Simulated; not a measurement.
**AlNiW in the AlB2 type: electron–phonon coupling and resistivity**

Wanted: the electron–phonon coupling λ, α²F(ω) and the phonon-limited resistivity of AlNiW in the AlB2 type, on meshes from cheap to dear.

Calculated with an electronic-structure code; DFT PBE, scalar-relativistic, plane waves, PAW; PAW set soft_1.

The structure was built from a prototype and need not be the compound's stable phase.

## Step 1: Set-up

Symmetry: P-6m2, No. 187, hexagonal system. The conventional cell has a = 3.624 Å, b = 3.624 Å, c = 3.805 Å, α = 90.00°, β = 90.00°, γ = 120.00°. W has 6 Ni at 2.83 Å and 6 Al at 2.83 Å nearest. Al has 3 Ni at 2.09 Å and 6 W at 2.83 Å nearest. Ni has 3 Al at 2.09 Å and 6 W at 2.83 Å nearest. Farther neighbours are not listed.

## Step 2: Relaxation

Lattice constant and positions set the bands and the force constants, so the cell is relaxed first.

input.yaml reads:

```yaml
crystal:
  lattice:
    - [3.62424, 0.0, 0.0]
    - [-1.81212, 3.13868, 0.0]
    - [0.0, 0.0, 3.80545]
  atoms:
    - { symbol: W, position: [0.0, 0.0, 0.0] }
    - { symbol: Al, position: [0.33333333, 0.66666667, 0.5] }
    - { symbol: Ni, position: [0.66666667, 0.33333333, 0.5] }
kpoints:
  mp_grid: { grid: [9, 9, 8] }
hamiltonian:
  xc: pbe
  pseudopotentials: { kind: paw, paw: { folder: soft_1 } }
scf:
  occupations: { method: gaussian, width: 0.1 }
output:
  forces: true
  stress: true
  eigenvalues: true
relax:
  adjacent_minimum: "off"
  f_tol: 0.005
  max_steps: 80
  cell: { stress_tol: 0.05 }
```

Command:

```sh
> dft run input.yaml --threads 4 --pin off --max-ram 12288MiB --backend cpu --events-out ev --progress --plain --runs-dir out
```

Numbers of over 12 decimals in the logs are rounded to 6 here.

The log of the run:

```text
Engine: dft, aarch64-unknown-linux-gnu
Pseudopotentials: kind: paw
Pseudopotential: W, paw, valence charge 14, recommended cutoff 420 eV (normal), soft_1/W.paw
Pseudopotential: Al, paw, valence charge 3, recommended cutoff 420 eV (normal), soft_1/Al.paw
Pseudopotential: Ni, paw, valence charge 18, recommended cutoff 420 eV (normal), soft_1/Ni.paw
Functional definition: PBE
  parameter kappa = 0.804
  parameter beta = 0.066725
  exchange = pbe_x(kappa = kappa, mu = beta*pi^2/3)
  correlation = pbe_c(beta = beta)
Crystal: 3 atoms, lattice volume = 43.288 Å³
Basis set: ecut = 420 eV, 841 PW (Γ), exchange–correlation on 50×50×54 points (8 copies of the dense FFT grid, shifted against one another)
Bands: 22, of which v1, the nominal top of the filled ones, is band 18 counted from 1 (17 counted from 0)
Symmetry: 12 space group operations
Space group: P-6m2 (ITA 187), of the structure as read, at distance tolerance 3.5e-5 Å
k-points: 60 of 648 (time reversal used)
Non-local potential: W, projectors of the file, l = 0: 3, l = 1: 2, l = 2: 2, l = 3: 1
Non-local potential: Al, projectors of the file, l = 0: 2, l = 1: 2, l = 2: 1
Non-local potential: Ni, projectors of the file, l = 0: 3, l = 1: 2, l = 2: 3, l = 3: 1
PAW form: soft (Blöchl's): semilocal exchange-correlation on the pseudo side does not see the compensation charge
PAW one-centre angular grid: W, 590 points (default); XC on 64 Gauss nodes
PAW one-centre angular grid: Al, 110 points (default); XC on 64 Gauss nodes
PAW one-centre angular grid: Ni, 590 points (default); XC on 64 Gauss nodes
Initial density: superposition of atomic densities (chi_scale 0.1, normalization cell, long waves kept (reshape's long-wave potential 0.00 eV rms))
Initial wavefunctions: pseudopotential atomic-orbital guess
Functional: x = pbe(κ = 0.804, μ = 0.219515), c = pbe(β = 0.066725)
SCF iter   1: F=—  HF=-16768.341470 eV  |F-HF|=—  |Δ(HF+E_count)|=         —  Δρ=2.64e-1  dr2=3.81e1  ethr=3.10e-3  ⟨swp⟩=5.1  Hψ=5509  notcnv=0
preconditioner: auto → Kerker (q_TF=auto, 2.633 Å⁻¹)  [metal: Δε(μ)=0.061 eV  Ē_g=8.100 eV  σ=0.100 eV  W_gap=0.32  n_scr=20 (ndim 8)  ℏωp=24.6 eV  f_vac=0.000  D(μ)=1.77/eV (n_scr^D=20)]
SCF iter   2: F=—  HF=-16765.228151 eV  |F-HF|=—  |Δ(HF+E_count)|=    3.11e0  Δρ=3.63e-1  dr2=3.22e1  ethr=3.10e-3  ⟨swp⟩=4.0  Hψ=3900  notcnv=0  defer=14
SCF iter   3: F=—  HF=-16762.481541 eV  |F-HF|=—  |Δ(HF+E_count)|=    2.75e0  Δρ=6.33e-2  dr2=4.24e0  ethr=3.10e-3  ⟨swp⟩=3.4  Hψ=3376  notcnv=0  defer=1
SCF iter   4: F=—  HF=-16762.929497 eV  |F-HF|=—  |Δ(HF+E_count)|=   4.48e-1  Δρ=2.74e-1  dr2=2.76e1  ethr=3.10e-3  ⟨swp⟩=3.0  Hψ=2818  notcnv=0  defer=12  recentre
SCF iter   5: F=—  HF=-16761.590435 eV  |F-HF|=—  |Δ(HF+E_count)|=    1.34e0  Δρ=2.88e-2  dr2=2.10e-1  ethr=3.10e-3  ⟨swp⟩=2.2  Hψ=2501  notcnv=0  defer=3
SCF iter   6: F=—  HF=-16761.656108 eV  |F-HF|=—  |Δ(HF+E_count)|=   6.57e-2  Δρ=4.61e-2  dr2=8.61e-1  ethr=6.01e-4  ⟨swp⟩=2.1  Hψ=2047  notcnv=0  defer=11  recentre
SCF iter   7: F=—  HF=-16761.592868 eV  |F-HF|=—  |Δ(HF+E_count)|=   6.32e-2  Δρ=1.20e-2  dr2=5.84e-2  ethr=6.01e-4  ⟨swp⟩=2.0  Hψ=1853  notcnv=0  defer=12
SCF iter   8: F=—  HF=-16761.587786 eV  |F-HF|=—  |Δ(HF+E_count)|=   5.08e-3  Δρ=2.93e-3  dr2=3.46e-3  ethr=1.67e-4  ⟨swp⟩=1.0  Hψ=1565  notcnv=0  defer=12
SCF iter   9: F=—  HF=-16761.587576 eV  |F-HF|=—  |Δ(HF+E_count)|=   2.09e-4  Δρ=2.17e-3  dr2=1.79e-3  ethr=9.89e-6  ⟨swp⟩=1.9  Hψ=1696  notcnv=0  defer=12
SCF iter  10: F=—  HF=-16761.587434 eV  |F-HF|=—  |Δ(HF+E_count)|=   1.42e-4  Δρ=9.80e-4  dr2=3.67e-4  ethr=5.11e-6  ⟨swp⟩=1.0  Hψ=1340  notcnv=0  defer=12
SCF iter  11: F=—  HF=-16761.587404 eV  |F-HF|=—  |Δ(HF+E_count)|=   3.05e-5  Δρ=3.91e-4  dr2=6.08e-5  ethr=1.05e-6  ⟨swp⟩=1.0  Hψ=1308  notcnv=0  defer=12
SCF iter  12: F=—  HF=-16761.587423 eV  |F-HF|=—  |Δ(HF+E_count)|=   1.95e-5  Δρ=2.50e-5  dr2=3.53e-7  ethr=1.74e-7  ⟨swp⟩=1.1  Hψ=1323  notcnv=0  defer=12
SCF iter  13: F=-16761.587423 eV  HF=-16761.587423 eV  |F-HF|=2.56e-8  |Δ(HF+E_count)|=   2.92e-8  Δρ=8.59e-6  dr2=2.14e-8  ethr=2.86e-10  ⟨swp⟩=5.4  Hψ=5622  notcnv=0
SCF 1 converged in 13 iterations: F = -16761.587423 eV  dr2 = 2.14e-8
  greatest PAW one-centre occupation: 1.001 electrons in one spin orbital (limit 2), on the Ni atom at site 2 (counted from 0), in its partial waves of l = 1
relax step   1: F+E_penalty+E_count = -16761.58742327 eV  Δ(F+E_penalty+E_count) = +0.000e0 eV  max|allowed force component| = 7.710e-19 eV/Å  Δτ_max = 0.0000 Å  P = +2.220 GPa  Ω = 43.288 Å³  (13 SCF iters, dr2 threshold 1.00e-7 eV, accepted)
Crystal: 3 atoms, lattice volume = 42.615 Å³
Basis set: ecut = 420 eV, 853 PW (Γ), exchange–correlation on 50×50×54 points (8 copies of the dense FFT grid, shifted against one another)
Initial density: handed on by an earlier stage of this run
Initial wavefunctions: those handed on with the density
iter 1 solved again at ethr=6.11e-5 eV; its pass at ethr=3.10e-3 eV (dr2=2.14e-2 eV) is discarded
SCF iter   1: F=—  HF=-16761.946642 eV  |F-HF|=—  |Δ(HF+E_count)|=         —  Δρ=8.70e-3  dr2=2.14e-2  ethr=6.11e-5  ⟨swp⟩=2.0  Hψ=8525  notcnv=0
preconditioner: auto → Kerker (q_TF=auto, 2.640 Å⁻¹)  [metal: Δε(μ)=0.025 eV  Ē_g=5.566 eV  σ=0.100 eV  W_gap=0.14  n_scr=20 (ndim 8)  ℏωp=24.8 eV  f_vac=0.000  D(μ)=1.81/eV (n_scr^D=20)]
SCF iter   2: F=—  HF=-16761.945534 eV  |F-HF|=—  |Δ(HF+E_count)|=   1.11e-3  Δρ=3.78e-3  dr2=4.46e-3  ethr=6.11e-5  ⟨swp⟩=1.4  Hψ=1371  notcnv=0
SCF iter   3: F=—  HF=-16761.945098 eV  |F-HF|=—  |Δ(HF+E_count)|=   4.36e-4  Δρ=1.74e-3  dr2=1.07e-3  ethr=1.28e-5  ⟨swp⟩=2.2  Hψ=1782  notcnv=0
SCF iter   4: F=—  HF=-16761.944987 eV  |F-HF|=—  |Δ(HF+E_count)|=   1.11e-4  Δρ=3.74e-4  dr2=4.46e-5  ethr=3.05e-6  ⟨swp⟩=2.3  Hψ=1954  notcnv=0
SCF iter   5: F=—  HF=-16761.945040 eV  |F-HF|=—  |Δ(HF+E_count)|=   5.34e-5  Δρ=1.46e-4  dr2=9.24e-6  ethr=1.28e-7  ⟨swp⟩=2.0  Hψ=2319  notcnv=0
SCF iter   6: F=—  HF=-16761.945040 eV  |F-HF|=—  |Δ(HF+E_count)|=   5.69e-7  Δρ=3.52e-5  dr2=6.01e-7  ethr=2.64e-8  ⟨swp⟩=2.1  Hψ=2018  notcnv=0
SCF iter   7: F=-16761.945039 eV  HF=-16761.945040 eV  |F-HF|=6.31e-8  |Δ(HF+E_count)|=   1.11e-7  Δρ=1.07e-5  dr2=6.60e-8  ethr=8.57e-10  ⟨swp⟩=6.6  Hψ=6987  notcnv=0
SCF 2 converged in 7 iterations: F = -16761.945039 eV  dr2 = 6.60e-8
  greatest PAW one-centre occupation: 1.000 electrons in one spin orbital (limit 2), on the Ni atom at site 2 (counted from 0), in its partial waves of l = 1
[...]
SCF iter   7: F=-16762.315088 eV  HF=-16762.315088 eV  |F-HF|=1.50e-8  |Δ(HF+E_count)|=   4.37e-8  Δρ=8.02e-6  dr2=2.24e-8  ethr=8.57e-10  ⟨swp⟩=4.0  Hψ=4614  notcnv=0
SCF 3 converged in 7 iterations: F = -16762.315088 eV  dr2 = 2.24e-8
relax step   3: F+E_penalty+E_count = -16762.31508784 eV  Δ(F+E_penalty+E_count) = -3.700e-1 eV  max|allowed force component| = 1.166e-16 eV/Å  Δτ_max = 0.0000 Å  P = -0.532 GPa  Ω = 42.775 Å³  energy of the carried Pulay correction = +2.675e-4 eV  (7 SCF iters, dr2 threshold 3.00e-7 eV, accepted)
[... from here on, the SCF cycles and remarks between the steps are left out ...]
relax step   4: F+E_penalty+E_count = -16762.58595500 eV  Δ(F+E_penalty+E_count) = -2.709e-1 eV  max|allowed force component| = 7.671e-17 eV/Å  Δτ_max = 0.0000 Å  P = +2.810 GPa  Ω = 41.589 Å³  energy of the carried Pulay correction = +7.517e-4 eV  (6 SCF iters, dr2 threshold 3.00e-7 eV, accepted)
relax step   5: F+E_penalty+E_count = -16762.95245954 eV  Δ(F+E_penalty+E_count) = -3.665e-1 eV  max|allowed force component| = 1.573e-16 eV/Å  Δτ_max = 0.0000 Å  P = +0.096 GPa  Ω = 41.598 Å³  energy of the carried Pulay correction = +7.887e-4 eV  (7 SCF iters, dr2 threshold 3.00e-7 eV, accepted)
relax step   6: F+E_penalty+E_count = -16763.15851964 eV  Δ(F+E_penalty+E_count) = -2.061e-1 eV  max|allowed force component| = 6.168e-17 eV/Å  Δτ_max = 0.0000 Å  P = +4.769 GPa  Ω = 40.409 Å³  energy of the carried Pulay correction = +1.288e-3 eV  (6 SCF iters, dr2 threshold 3.00e-7 eV, accepted)
relax step   7: F+E_penalty+E_count = -16763.22727414 eV  Δ(F+E_penalty+E_count) = -6.875e-2 eV  max|allowed force component| = 2.159e-17 eV/Å  Δτ_max = 0.0000 Å  P = -0.636 GPa  Ω = 41.282 Å³  energy of the carried Pulay correction = +9.697e-4 eV  (8 SCF iters, dr2 threshold 3.00e-7 eV, accepted)
relax step   8: F+E_penalty+E_count = -16763.22938735 eV  Δ(F+E_penalty+E_count) = -2.113e-3 eV  max|allowed force component| = 3.084e-17 eV/Å  Δτ_max = 0.0000 Å  P = +0.378 GPa  Ω = 41.066 Å³  energy of the carried Pulay correction = +1.059e-3 eV  (6 SCF iters, dr2 threshold 3.00e-7 eV, accepted)
relax step   9: F+E_penalty+E_count = -16763.22947052 eV  Δ(F+E_penalty+E_count) = -8.316e-5 eV  max|allowed force component| = 4.318e-17 eV/Å  Δτ_max = 0.0000 Å  P = -0.025 GPa  Ω = 41.144 Å³  energy of the carried Pulay correction = +1.028e-3 eV  (6 SCF iters, dr2 threshold 3.00e-7 eV, accepted)
relax step  10: F+E_penalty+E_count = -16763.25904765 eV  Δ(F+E_penalty+E_count) = -2.958e-2 eV  max|allowed force component| = 4.318e-17 eV/Å  Δτ_max = 0.0000 Å  P = +1.156 GPa  Ω = 41.144 Å³  stress off target by 1.74e0 GPa  SCF on the basis re-selected at this cell (its energy is not comparable with the rows above)  (7 SCF iters)
relax step  11: F+E_penalty+E_count = -16763.26160478 eV  Δ(F+E_penalty+E_count) = -2.557e-3 eV  max|allowed force component| = 7.093e-17 eV/Å  Δτ_max = 0.0000 Å  P = +0.200 GPa  Ω = 41.340 Å³  energy of the carried Pulay correction = -7.200e-5 eV  (6 SCF iters, dr2 threshold 3.00e-7 eV, accepted)
relax step  12: F+E_penalty+E_count = -16763.26163860 eV  Δ(F+E_penalty+E_count) = -3.381e-5 eV  max|allowed force component| = 5.860e-17 eV/Å  Δτ_max = 0.0000 Å  P = -0.019 GPa  Ω = 41.385 Å³  energy of the carried Pulay correction = -8.937e-5 eV  (6 SCF iters, dr2 threshold 1.83e-7 eV, accepted)
iter 1 solved again at ethr=3.47e-8 eV; its pass at ethr=3.10e-3 eV (dr2=1.22e-5 eV) is discarded
SCF iter   1: F=—  HF=-16763.261686 eV  |F-HF|=—  |Δ(HF+E_count)|=         —  Δρ=2.52e-4  dr2=5.62e-7  ethr=3.47e-8  ⟨swp⟩=3.0  Hψ=9061  notcnv=0
preconditioner: auto → none  [metal: Δε(μ)=0.011 eV  Ē_g=5.790 eV  σ=0.100 eV  W_gap=0.06  n_scr=8 (ndim 8)  ℏωp=25.2 eV  f_vac=0.000  D(μ)=3.55/eV (n_scr^D=44)]
SCF iter   2: F=—  HF=-16763.261721 eV  |F-HF|=—  |Δ(HF+E_count)|=   3.53e-5  Δρ=1.26e-4  dr2=1.42e-7  ethr=1.60e-9  ⟨swp⟩=1.3  Hψ=1336  notcnv=0
SCF iter   3: F=—  HF=-16763.261734 eV  |F-HF|=—  |Δ(HF+E_count)|=   1.27e-5  Δρ=3.61e-6  dr2=2.32e-9  ethr=4.06e-10  ⟨swp⟩=1.0  Hψ=1320  notcnv=0
SCF iter   4: F=—  HF=-16763.261734 eV  |F-HF|=—  |Δ(HF+E_count)|=   1.25e-9  Δρ=6.89e-7  dr2=1.35e-10  ethr=6.64e-12  ⟨swp⟩=2.0  Hψ=2357  notcnv=0
iter 5 did not close the SCF: its close was put off for the readings that it lacked (scf_convergence_deferred on its scf_iter line)
SCF iter   5: F=-16763.261734 eV  HF=-16763.261734 eV  |F-HF|=3.64e-12  |Δ(HF+E_count)|=  2.55e-11  Δρ=1.34e-7  dr2=4.14e-12  ethr=1.00e-12  ⟨swp⟩=1.6  Hψ=1562  notcnv=0
SCF iter   6: F=-16763.261734 eV  HF=-16763.261734 eV  |F-HF|=0.00e0  |Δ(HF+E_count)|=    0.00e0  Δρ=2.77e-8  dr2=2.30e-13  ethr=1.00e-12  ⟨swp⟩=3.3  Hψ=5048  notcnv=0
SCF 13 converged in 6 iterations: F = -16763.261734 eV  dr2 = 2.30e-13
relax step  13: F+E_penalty+E_count = -16763.26173418 eV  Δ(F+E_penalty+E_count) = -9.559e-5 eV  max|allowed force component| = 6.785e-17 eV/Å  Δτ_max = 0.0000 Å  P = -0.018 GPa  Ω = 41.385 Å³  stress off target by 1.94e-2 GPa  SCF on the basis re-selected at this cell (its energy is not comparable with the rows above)  (6 SCF iters)
basis re-selected at this cell: Δ(F+E_penalty+E_count) = -9.559e-5 eV, ΔP = +0.001 GPa vs the last step (what re-selecting the basis moved, of the pressure what is left beyond the Pulay correction that the steps carried, after the strain that the cell walked since its last selection, with what the two solves' SCF thresholds leave and, on support functions, any second-order correction that the steps lacked; it is no m [...]
SCF converged after 6 iterations
Free energy (F): -16763.261734 eV
Harris-Foulkes:  -16763.261734 eV  (|F-HF|=0.00e0)
Internal energy: -16763.243973 eV  (E = F + TS)
E sigma→0 (E₀):  -16763.252854 eV
Entropy (-TS):   -0.017761 eV (-5.920 meV/atom)
Fermi energy:    16.307793 eV
--- Per-component energies (eV) ---
  E_band       = -454.136932
  E_kinetic    = 784.976389
  E_local      = -4529.661612  (includes V_loc(G=0)·N_el)
  E_nonlocal   = -133.461654
  E_hartree    = 2296.964007
  E_xc         = -418.804928
  E_vxc        = -406.856057  (∫ρ·V_xc dr)
  E_paw        = -10703.100784  (= ΣΔE_a)
  E_vpaw       = -763.063145  (= ΣTr[D̂ρ^β])
  E_aug_tail   = 0.001147  (compensation charges beyond the density's cutoff)
  E_ewald      = -4060.156538
  E_smearing   = -0.017761  (= −TS)
  E_closure    = -0.000000  (closes the sum)
  Σ components = -16763.261734   (vs F -16763.261734, Δ=0.00e0)
--- Forces (eV/Å), atoms counted from 1 ---
  atom   1  W     -0.00000000     0.00000000    -0.00000000
  atom   2  Al    -0.00000000     0.00000000    -0.00000000
  atom   3  Ni     0.00000000    -0.00000000    -0.00000000
  max |Σ_I F_I| component: 9.25e-18 eV/Å
--- Stress (GPa, compression-positive) ---
       -0.019382      -0.000000       0.000000
       -0.000000      -0.019382       0.000000
        0.000000       0.000000      -0.016127
  P = ⅓ Tr σ = -0.0183 GPa (-0.183 kbar)
--- Band table (eV; the first three rows and the last of 60) ---
  k-point 0: bands = [... 14 lower, 14.2862, 14.7032, 14.7032, 18.6533, 18.6533, 19.3219, 19.9667, 19.9667]
  k-point 1: bands = [... 14 lower, 14.6611, 14.9249, 14.9249, 17.5093, 17.5093, 19.4748, 21.4043, 21.4043]
  k-point 2: bands = [... 14 lower, 15.3538, 15.3538, 15.7303, 16.5830, 16.5830, 19.7750, 20.6537, 22.5974]
  k-point 59: bands = [... 14 lower, 14.5026, 14.9651, 15.7071, 16.1043, 17.6746, 18.3167, 19.6121, 20.9866]
--- Relaxed structure (11 steps of the walk, 11 accepted, 2 SCFs on fresh bases) ---
  F+E_penalty+E_count = -16763.26173418 eV   max|allowed force component| = 6.785e-17 eV/Å   (the final SCF, on the basis selected at the relaxed cell)
  cell:  # Å, volume = 41.3855 Å³
    - [4.166391, 0.0, 0.0]
    - [-2.083196, 3.608201, 0.0]
    - [0.0, 0.0, 2.752944]
  atoms:
    - { symbol: W, position: [0, 0, 0.0] }
    - { symbol: Al, position: [0.333333, 0.666667, 0.5] }
    - { symbol: Ni, position: [0.666667, 0.333333, 0.5] }
```

Wall time 20 s (4 threads of Arm Neoverse V2, shared host); peak memory 0.43 GiB.

This run has no spin polarisation, although Ni can carry a moment.

Step by step:

```csv
step,energy less that of the first step (eV),largest force component (eV/Å),pressure (GPa),volume (Å³)
1,0.0000,0.0000,2.22,43.29
2,-0.3576,0.0000,2.80,42.61
3,-0.7277,0.0000,-0.53,42.78
4,-0.9985,0.0000,2.81,41.59
5,-1.3650,0.0000,0.10,41.60
6,-1.5711,0.0000,4.77,40.41
7,-1.6399,0.0000,-0.64,41.28
8,-1.6420,0.0000,0.38,41.07
9,-1.6420,0.0000,-0.02,41.14
10*,-1.6716,0.0000,1.16,41.14
11,-1.6742,0.0000,0.20,41.34
12,-1.6742,0.0000,-0.02,41.39
13*,-1.6743,0.0000,-0.02,41.39
```

Relaxation steps marked * repeat the geometry before them on a plane-wave basis chosen anew for their cell, so energy and pressure can jump there.

The run keeps the 12 symmetry operations that it works with, so distortions that break them were not tested.

```csv
cell as run,before,after,change
a (Å),3.624,4.166,+15.0 %
b (Å),3.624,4.166,+15.0 %
c (Å),3.805,2.753,-27.7 %
volume (Å³/atom),14.43,13.80,-4.4 %
```

Final coordinates:

```xyz
3
Lattice="4.1664 0.0000 0.0000 -2.0832 3.6082 0.0000 0.0000 0.0000 2.7529" Properties=species:S:1:pos:R:3 pbc="T T T"
W     0.0000    0.0000    0.0000
Al    0.0000    2.4055    1.3765
Ni    2.0832    1.2027    1.3765
```

This step gave:

```
pressure          : -0.01830 GPa
volume per atom   : 13.80 Å³/atom
metallic on mesh  : yes
gap on the k-mesh : 0 eV
```

The largest force is now zero by symmetry and the largest stress component 0.019 GPa.

## Step 3: Tight relaxation

No force is left; the cell is relaxed once more with another smearing and tight thresholds.

input.yaml, the sections that differ from step 2:

```yaml
crystal:
  lattice:
    - [4.1663913389, 0.0, 0.0]
    - [-2.0831956695, 3.6082007416, 0.0]
    - [0.0, 0.0, 2.7529438196]
  atoms:
    - { symbol: W, position: [0.0, 0.0, 0.0] }
    - { symbol: Al, position: [0.3333333333, 0.6666666667, 0.5] }
    - { symbol: Ni, position: [0.6666666667, 0.3333333333, 0.5] }
kpoints:
  mp_grid: { grid: [9, 9, 9] }
scf:
  occupations: { method: methfessel_paxton, width: 0.2 }
relax:
  adjacent_minimum: "off"
  f_tol: 0.001
  max_steps: 60
  cell: { stress_tol: 0.01 }
# hamiltonian, output: as in step 2
```

The log of the run:

```text
[the first part of the log is left out]
  E_vxc        = -406.847145  (∫ρ·V_xc dr)
  E_paw        = -10703.055596  (= ΣΔE_a)
  E_vpaw       = -762.978384  (= ΣTr[D̂ρ^β])
  E_aug_tail   = 0.001149  (compensation charges beyond the density's cutoff)
  E_ewald      = -4060.975598
  E_smearing   = -0.008661  (= −TS)
  E_closure    = -0.000000  (closes the sum)
  Σ components = -16763.247248   (vs F -16763.247248, Δ=0.00e0)
[...]
--- Stress (GPa, compression-positive) ---
       -0.001440       0.000000       0.000000
        0.000000      -0.001440       0.000000
        0.000000       0.000000      -0.001650
  P = ⅓ Tr σ = -0.0015 GPa (-0.015 kbar)
--- Band table (eV; the first three rows and the last of 60) ---
[...]
--- Relaxed structure (4 steps of the walk, 4 accepted, 1 SCFs on fresh bases) ---
[...]
cell:  # Å, volume = 41.3866 Å³
    - [4.161529, 2.8833703131052784e-11, 0.0]
    - [-2.080764, 3.603990, 0.0]
    - [0.0, 0.0, 2.759453]
  atoms:
    - { symbol: W, position: [0, 0, 0.0] }
    - { symbol: Al, position: [0.333333, 0.666667, 0.5] }
    - { symbol: Ni, position: [0.666667, 0.333333, 0.5] }
```

The job ended after 6.4 s (4 threads; peak memory 0.42 GiB).

The steps of the relaxation:

```csv
step,energy less that of the first step (eV),largest force component (eV/Å),pressure (GPa),volume (Å³)
1,0.0000,0.0000,0.01,41.39
2,-0.0001,0.0000,-0.13,41.41
3,-0.0001,0.0000,0.14,41.36
4,-0.0001,0.0000,0.00,41.39
5,-0.0001,0.0000,0.00,41.39
```

The log counts 1 steps on a newly chosen plane-wave basis, not all of them marked here; energy and pressure can jump at such steps.

```csv
"conventional cell, symmetrised",before,after,change
a (Å),4.166,4.162,-0.1 %
b (Å),4.166,4.162,-0.1 %
c (Å),2.753,2.759,+0.2 %
volume (Å³/atom),13.80,13.80,+0.0 %
```

The relaxed structure:

```
W Al Ni
1.0
     4.16153    0.00000    0.00000
    -2.08076    3.60399    0.00000
     0.00000    0.00000    2.75945
W Al Ni
1 1 1
Direct
  0.00000 0.00000 0.00000
  0.33333 0.66667 0.50000
  0.66667 0.33333 0.50000
```

This step gave:

```
pressure : -0.001510 GPa
```

The largest force is now zero by symmetry and the largest stress component 0.0017 GPa, small enough for phonons.

(Continued in part 2 of 4.)

[Logs are printed without paths, hosts, clocks, repeated set-up lines and the standing remarks that a program may print on its own settings, such as how far it seeks lower states.]

[Hosts, paths, dates, database ids (printed as entryN), source tags and the programs' standing remarks are cut or masked in the printed files.]
